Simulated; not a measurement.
## Ga6As5P (zincblende [001] superlattice): band gap by G0W0 on PBEsol

Wanted: the gap of Ga6As5P (zincblende [001] superlattice) with a many-body correction, and the time that it takes.

Main program and level: unnamed code; PBEsol, then G0W0 on it, plane waves, PAW.

Most raw output is cut from this account.

In doubt: masses and optical values from hybrid runs of this build are listed as unsure (in some of the runs), which bears on the screening that GW takes from such a start.

### Step 1. The starting structure

The cell holds 12 atoms: 6 Ga, 5 As and 1 P. Its edges and angles: a = 3.979 Å, b = 3.979 Å, c = 16.830 Å, α = 90.0°, β = 90.0°, γ = 90.0°. It derives from GaAs. Regions: GaAs, 10 atoms (5 Ga and 5 As); GaP, 2 atoms (1 Ga and 1 P). The structure's axis is c.

The structure was relaxed with PBEsol. The runs that relaxed it are not among those shown.

The logs state that the PAW files were generated under PBE.

### Step 2. Bands along the symmetry lines

Levels along a band path and on the mesh show where this functional puts the band edges.

This step: DFT, PBEsol, plane waves, PAW; PAW set soft_1.

File input.yaml:

```yaml
crystal:
  lattice:
    - [3.9792939425, 0.0, 0.0]
    - [0.0, 3.9792939425, 0.0]
    - [0.0, 0.0, 16.8298138015]
  atoms:
    - { symbol: Ga, position: [0.0, 0.0, 0.0391723872] }
    - { symbol: As, position: [0.5, 0.0, 0.1234835605] }
    - { symbol: Ga, position: [0.5, 0.5, 0.2077061762] }
    - { symbol: As, position: [0.0, 0.5, 0.2920803439] }
    - { symbol: Ga, position: [0.0, 0.0, 0.3764446862] }
    - { symbol: As, position: [0.5, 0.0, 0.460813568] }
    - { symbol: Ga, position: [0.5, 0.5, 0.5451824498] }
    - { symbol: As, position: [0.0, 0.5, 0.6295467921] }
    - { symbol: Ga, position: [0.0, 0.0, 0.7139209597] }
    - { symbol: As, position: [0.5, 0.0, 0.7981435755] }
    - { symbol: Ga, position: [0.5, 0.5, 0.8824547487] }
    - { symbol: P, position: [0.0, 0.5, 0.960813568] }
kpoints:
  mp_grid: { grid: [6, 6, 2] }
  band_path:
    path:
      - [[0.0, 0.0, 0.0], [0.0, 0.5, 0.0], [0.5, 0.5, 0.0], [0.0, 0.0, 0.0], [0.0, 0.0, 0.5], [0.0, 0.5, 0.5], [0.5, 0.5, 0.5], [0.0, 0.0, 0.5]]
      - [[0.0, 0.5, 0.0], [0.0, 0.5, 0.5]]
      - [[0.5, 0.5, 0.0], [0.5, 0.5, 0.5]]
    npoints: 10
hamiltonian:
  xc: pbesol
  pseudopotentials: { kind: paw, paw: { folder: soft_1 }, xc_functional: pbe }
scf:
  occupations: { method: fermi_dirac, width: 0.02 }
  n_extra_bands: 8
output:
  eigenvalues: true
  write_density: true
  write_potential: true
  elf: true
  volumetric_format: npy
```

Started as:

```console
$ dft run input.yaml --threads 2 --pin off --max-ram 73728MiB --backend cuda --events-out ev --progress --plain --runs-dir out --devices 1 --max-vram 13GiB
```

The job ended after 9.2 s (1 × NVIDIA H100 80GB HBM3 (shared by 6 runs) with 2 threads of AMD EPYC 7R13 (Zen 3), shared host; peak memory 1.1 GiB).

This step gave:

```yaml
filled_bands: 79
gap: 0.6249 eV
valence_top_at: Γ
conduction_bottom_at: Γ
least_direct_gap: 0.6249 eV
```

Over mesh and path the gap is 0.625 eV, direct, at k = Γ.

Electronic bands along the path, in eV, zero at the top of the highest nominally filled band:

| point | band 76 | band 77 | band 78 | band 79 | band 80 | band 81 | band 82 | band 83 |
| --- | --- | --- | --- | --- | --- | --- | --- | --- |
| Γ | -0.96 | -0.01 | 0.00 | 0.00 | 0.62 | 1.29 | 1.33 | 1.54 |
| halfway | -0.86 | -0.85 | -0.81 | -0.27 | 1.53 | 1.59 | 1.85 | 2.22 |
| X | -1.13 | -1.10 | -1.09 | -1.09 | 1.58 | 1.65 | 1.65 | 1.67 |
| halfway | -2.00 | -1.98 | -1.97 | -1.94 | 2.27 | 2.35 | 2.41 | 2.44 |
| M | -2.73 | -2.69 | -2.69 | -2.66 | 1.29 | 1.45 | 1.60 | 1.60 |
| halfway | -1.71 | -1.69 | -1.19 | -1.16 | 1.93 | 2.92 | 2.93 | 3.10 |
| Γ | -0.96 | -0.01 | 0.00 | 0.00 | 0.62 | 1.29 | 1.33 | 1.54 |
| halfway | -0.67 | -0.51 | -0.09 | -0.09 | 1.11 | 1.26 | 1.32 | 1.62 |
| Z | -0.40 | -0.40 | -0.27 | -0.27 | 1.22 | 1.30 | 1.70 | 1.79 |
| halfway | -0.89 | -0.87 | -0.54 | -0.40 | 1.67 | 1.71 | 1.93 | 2.08 |
| R | -1.13 | -1.13 | -1.09 | -1.07 | 1.01 | 1.01 | 2.28 | 2.50 |
| halfway | -2.19 | -2.17 | -1.96 | -1.96 | 2.06 | 2.14 | 2.19 | 2.25 |
| A | -2.93 | -2.91 | -2.88 | -2.85 | 1.77 | 1.90 | 1.92 | 2.06 |
| halfway | -1.50 | -1.49 | -1.25 | -1.20 | 2.51 | 2.52 | 2.71 | 2.74 |
| Z | -0.40 | -0.40 | -0.27 | -0.27 | 1.22 | 1.30 | 1.70 | 1.79 |
| jump to X | -1.13 | -1.10 | -1.09 | -1.09 | 1.58 | 1.65 | 1.65 | 1.67 |
| halfway | -1.13 | -1.11 | -1.09 | -1.08 | 1.20 | 1.21 | 2.04 | 2.14 |
| R | -1.13 | -1.13 | -1.09 | -1.07 | 1.01 | 1.01 | 2.28 | 2.50 |
| jump to M | -2.73 | -2.69 | -2.69 | -2.66 | 1.29 | 1.45 | 1.60 | 1.60 |
| halfway | -2.78 | -2.76 | -2.76 | -2.72 | 1.43 | 1.59 | 1.75 | 1.75 |
| A | -2.93 | -2.91 | -2.88 | -2.85 | 1.77 | 1.90 | 1.92 | 2.06 |

Valence density in the ca plane at fractional y = 0.500, with atoms of Ga and As and P within 0.2 Å of it. It is the smooth field of the valence electrons, not physical close to the nuclei.

Ten steps, logarithmic in the rise over the least value, from '0' (0 e/Å³) to '9' (35 e/Å³), each cell a mean:
```
21000000001478410000000001488410000000012211
10000000011233210000000011233110000000012221
00000000111111100000000111111000000001111111
00000001454110000000002453110000000012553100
00000013897200000000013896200000000014995100
00000012686210000000013785100000000013784100
00000001232111000000001232110000000001232110
10000000011222100000000011222100000000111221
10000000001256310000000011355210000000012222
21000000001499520000000002599410000000012101
```
Columns run along c (16.8 Å), rows up along a (4.0 Å). Atoms in or near the plane, at fractional coordinates: Ga at (0.21, 0.50), As at (0.29, 0.00), Ga at (0.55, 0.50), As at (0.63, 0.00), Ga at (0.88, 0.50), P at (0.96, 0.00).

ELF in the ca plane at fractional y = 0.500, with atoms of Ga and As and P within 0.2 Å of it. It is the smooth field of the valence electrons, not physical close to the nuclei.

Ten even steps from '0' (0.01) to '9' (0.89), each cell a mean:
```
87300000257621465200000267511565200001489502
75200001357866664100001358866663100012379987
52000022234787541000122235787531000122235887
10000122101354210000222102354210000222112453
00000222000232000001221000231000001221001221
00000222001233100000222001342100001221001332
31000122223576420000122223576420000122223675
63100012246887652000012347876652000012358997
86300001257743565100001368743664100001479845
87410000257510376200000267400475200001478201
```
Columns run along c (16.8 Å), rows up along a (4.0 Å). Atoms in or near the plane, at fractional coordinates: Ga at (0.21, 0.50), As at (0.29, 0.00), Ga at (0.55, 0.50), As at (0.63, 0.00), Ga at (0.88, 0.50), P at (0.96, 0.00).

### Step 3. The quasiparticle correction

G0W0 replaces the xc potential by a self-energy built once from the orbitals of the start. Levels are corrected in the window of bands that the input names, at points of the mesh.

This step: G0W0 on PBEsol, plane waves, PAW; PAW set soft_1.

input.yaml, the sections that differ from step 2:

```yaml
kpoints:
  mp_grid: { grid: [4, 4, 2] }
scf:
  occupations: { method: fixed }
gw:
  n_empty_bands: 1111
  ecut_chi: 150.0
  qp_bands: [v4, c4]
  qp_kpoints: band_edges
  screening: { model: contour_deformation }
# crystal, hamiltonian: as in step 2
# output: removed
```

Wall time 2.2 min (1 × NVIDIA H100 80GB HBM3 (shared by 6 runs) with 2 threads); peak memory 5.1 GiB.

This step gave:

* bands summed: 1190
* RPA ε∞ on this mesh (eigenvalues): 32.20, 38.28, 38.28
* plane waves in the screening matrix: 1093
* q-points in the mesh: 32
* G0W0 gap over the corrected points: 1.399 eV
* k of the valence top: 0, 0, 0
* k of the conduction bottom: 0, 0, 0
* starting gap on the mesh: 0.6189 eV
* Z at the valence top: 0.7607
* Z at the conduction bottom: 0.7711
* least direct G0W0 gap over the corrected points: 1.399 eV

Over 8 of 12 irreducible mesh points the G0W0 gap is 1.399 eV, direct, at k = Γ. The PBEsol gap of this run on the mesh is 0.619 eV. Other states bound it: the two that bound the G0W0 gap lie 0.634 eV apart in PBEsol, so state for state the correction is 1.399 − 0.634 = +0.765 eV, while gap against gap it is 1.399 − 0.619 = +0.780 eV. The start of this run differs from the step before in mesh (6×6×2 and 4×4×2).

Labels follow the order of the start: v1 is the top filled band, c1 the lowest empty one; levels that stay degenerate share a row, the window can cut a multiplet, doubted levels are not marked in this list, bands outside the window were not corrected, and the list may be a part of the corrected levels. The levels before and after the correction (eV, zero at the valence-band top of each column):

|  | conduction bottom | valence top |
| --- | --- | --- |
| Kohn-Sham | 0.62 | 0.00 |
| G0W0 | 1.40 | 0.00 |

|  | level | occupation | energy (eV) |
| --- | --- | --- | --- |
| Kohn-Sham | Γ v4 | 2 | -0.963 |
| Kohn-Sham | Γ v3 | 2 | -0.015 |
| Kohn-Sham | Γ v2-v1 | 2 | 0.000 |
| Kohn-Sham | Γ c1 | 0 | 0.619 |
| Kohn-Sham | Γ c2 | 0 | 1.281 |
| Kohn-Sham | Γ c3 | 0 | 1.315 |
| Kohn-Sham | Γ c4 | 0 | 1.534 |
| G0W0 | Γ v4 | 2 | -1.002 |
| G0W0 | Γ v3 | 2 | 0.000 |
| G0W0 | Γ v2-v1 | 2 | -0.024 |
| G0W0 | Γ c1 | 0 | 1.399 |
| G0W0 | Γ c2 | 0 | 1.850 |
| G0W0 | Γ c3 | 0 | 1.805 |
| G0W0 | Γ c4 | 0 | 2.055 |

The parts of the quasiparticle energy for the two states that bound the G0W0 gap, in eV on the run's own scale (QP = start + Σx + Σc − Vxc, with Σc at the quasiparticle energy):

| edge | k | band | start | Σx | Σc | Vxc | Z | QP |
| --- | --- | --- | --- | --- | --- | --- | --- | --- |
| valence top | Γ | 77 | 7.676 | −16.461 | 0.623 | −15.387 | 0.761 | 7.225 |
| conduction bottom | Γ | 80 | 8.310 | −11.998 | −3.687 | −15.999 | 0.771 | 8.624 |

### Step 4. Spin-orbit coupling

This run has two-component orbitals with spin-orbit coupling.

This step: DFT, PBEsol with spin-orbit coupling, plane waves, PAW; PAW set soft_1.

input.yaml, as its differences from that of step 3:

```diff
@@ -19,13 +19,22 @@
 kpoints:
-  mp_grid: { grid: [4, 4, 2] }
+  mp_grid: { grid: [6, 6, 2] }
+  band_path:
+    path:
+      - [0.0, 0.0, 0.0]
+      - [0.0, 0.5, 0.0]
+      - [0.5, 0.5, 0.0]
+      - [0.0, 0.0, 0.5]
+      - [0.0, 0.5, 0.5]
+      - [0.5, 0.5, 0.5]
+    npoints: 1
 hamiltonian:
   xc: pbesol
-  pseudopotentials: { kind: paw, paw: { folder: soft_1 }, xc_functional: pbe }
+  pseudopotentials: { kind: paw_fr, paw: { folder: soft_1 }, xc_functional: pbe }
 scf:
-  occupations: { method: fixed }
-gw:
-  n_empty_bands: 1111
-  ecut_chi: 150.0
-  qp_bands: [v4, c4]
-  qp_kpoints: band_edges
-  screening: { model: contour_deformation }
+  occupations: { method: fermi_dirac, width: 0.02 }
+  n_extra_bands: 16
+magnetization:
+  noncollinear: true
+  spin_orbit: true
+output:
+  eigenvalues: true
```

The job ended after 7.9 s (1 × NVIDIA H100 80GB HBM3 (shared by 6 runs) with 2 threads; peak memory 1.2 GiB; 9.5 s of CPU time).

This step gave:

- gap: 0.5251 eV
- valence top at: Γ
- conduction bottom at: Γ
- least direct gap: 0.5251 eV

Over mesh and listed points the gap is 0.525 eV, direct, at k = Γ. PBEsol+SOC against PBEsol: 0.525 − 0.625 = −0.100 eV, with the same mesh, set of files (read in its fully relativistic form for the spin-orbit run) and cutoff, and both edges at the same k points. The spin-orbit run sees mesh and listed points alone, so its gap is an upper bound: the coupling can move an edge off these points, the more so as this crystal has no centre of inversion, and the change over the zone, its sign included where it is small, is not known.

### Step 5. Side by side

Each gap is the least one over the points named; times are wall times on shared hosts, not benchmarks. A G0W0 time includes the run's own self-consistent start. Runs with listed points see these and the mesh alone, so an edge that moves elsewhere is missed. Rows marked * are further runs, not shown as steps, whose inputs differ from the G0W0 step on the same start in the columns given; solver thresholds can differ too. Rows marked ? have an edge level that the program doubts.

| level | mesh | files, cutoff | bands summed, screening | points | gap (eV) | valence top | conduction bottom | least direct gap (eV) | time |
| --- | --- | --- | --- | --- | --- | --- | --- | --- | --- |
| PBEsol | 6×6×2 | soft_1 PAW, 420 eV | - | mesh and path | 0.625 | Γ | Γ | 0.625 | 9.2 s |
| PBEsol+SOC | 6×6×2 | soft_1 PAW, 420 eV | - | mesh and listed points | 0.525 | Γ | Γ | 0.525 | 7.9 s |
| G0W0@PBEsol*? | 4×4×2 | soft_1 PAW, 420 eV | 360, 60 eV | 8 of 12 irreducible mesh points | 1.499 | Γ | Γ | 1.499 | 19 s |
| G0W0@PBEsol | 4×4×2 | soft_1 PAW, 420 eV | 1190, 150 eV | 8 of 12 irreducible mesh points | 1.399 | Γ | Γ | 1.399 | 2.2 min |

### Step 6. Results

```
PBEsol gap over mesh and path                        : 0.625 eV, direct, at k = Γ
G0W0@PBEsol gap over 8 of 12 irreducible mesh points : 1.399 eV, direct, at k = Γ
PBEsol+SOC gap over mesh and listed points           : 0.525 eV
GW settings                                          : 4×4×2 mesh, 1111 empty bands, screening to 150 eV, PAW set soft_1 files
known limits                                         : finite bands, screening cutoff and k mesh; no spin-orbit coupling in G0W0; d shells not analysed; large ε∞ on the G0W0 mesh
```

Over 8 of 12 irreducible mesh points the G0W0 gap is 1.399 eV, direct, at k = Γ. The PBEsol gap of this run on the mesh is 0.619 eV. Other states bound it: the two that bound the G0W0 gap lie 0.634 eV apart in PBEsol, so state for state the correction is 1.399 − 0.634 = +0.765 eV, while gap against gap it is 1.399 − 0.619 = +0.780 eV. The valence state moves by 7.225 − 7.676 = −0.451 eV and the conduction state by 8.624 − 8.310 = +0.314 eV, on the run's own scale; how far single levels stand from their limit in bands is not shown. Both edges that PBEsol shows over mesh and path lie at k points where levels were corrected. Levels at other points were not corrected, so a lower G0W0 gap elsewhere in the zone is not ruled out. From 360 bands and 60 eV to 1190 bands and 150 eV the gap moves by 1.399 − 1.499 = −0.100 eV; bands and screening cutoff rise together, so their parts are not told apart. Two runs can't test a law of convergence, so the limit is not known. G0W0 on other starts in this series, not shown as steps and not all at these settings: 1.945 eV on HSE06 (4×4×2, soft_1 PAW, 595 bands, 90 eV). PBEsol+SOC against PBEsol: 0.525 − 0.625 = −0.100 eV, with the same mesh, set of files (read in its fully relativistic form for the spin-orbit run) and cutoff, and both edges at the same k points. The spin-orbit run sees mesh and listed points alone, so its gap is an upper bound: the coupling can move an edge off these points, the more so as this crystal has no centre of inversion, and the change over the zone, its sign included where it is small, is not known. What spin-orbit coupling does to the G0W0 levels was not computed, so no sum with the G0W0 gap is formed. The G0W0 runs are scalar-relativistic. One-shot GW is known to converge slowly in bands for compounds with shallow d shells. The cell holds Ga; the filling of the d shell and its place against the gap were not analysed here. The largest eigenvalue of the RPA ε∞ is large: 38 in G0W0@PBEsol (4×4×2, 1190 bands) and 38 in G0W0@PBEsol (4×4×2, 360 bands). A coarse mesh can overstate it where a direct gap is narrow; the runs shown don't test that. No pair of G0W0 runs that differ in the mesh alone is shown (4×4×2 is a supercell whose nearest images lie 16 Å apart), so the error from the mesh is not known here. G0W0 is shown with one set of atomic data (soft_1 PAW), so the error from the files is not known here.

[Paths, hosts, dates, memory and timing lines, banners, echoed tables and standing remarks are left out of the program output.]

[Logs are printed without paths, hosts, clocks, repeated set-up lines and the standing remarks that a program may print on its own settings, such as how far it seeks lower states.]

[Runs of the session that timed out or met a known fault of the program may be left out.]

[Cells called generated may have been cut or substituted from an entry of the Crystallography Open Database or the Materials Project.]

[Hosts, paths, dates, database ids (printed as entryN), source tags and the programs' standing remarks are cut or masked in the printed files.]

[Where an RPA ε∞ is given, it is that of the G0W0 mesh and is not shown converged in it. Names of k-points follow the symmetry that the program found, which can be lower than the space group named. Band edges on a path are those of the sampled points; other points can move an edge, and change direct to indirect where valleys lie close.]

[Hybrid gaps are those of their k-mesh and are not shown converged in it.]
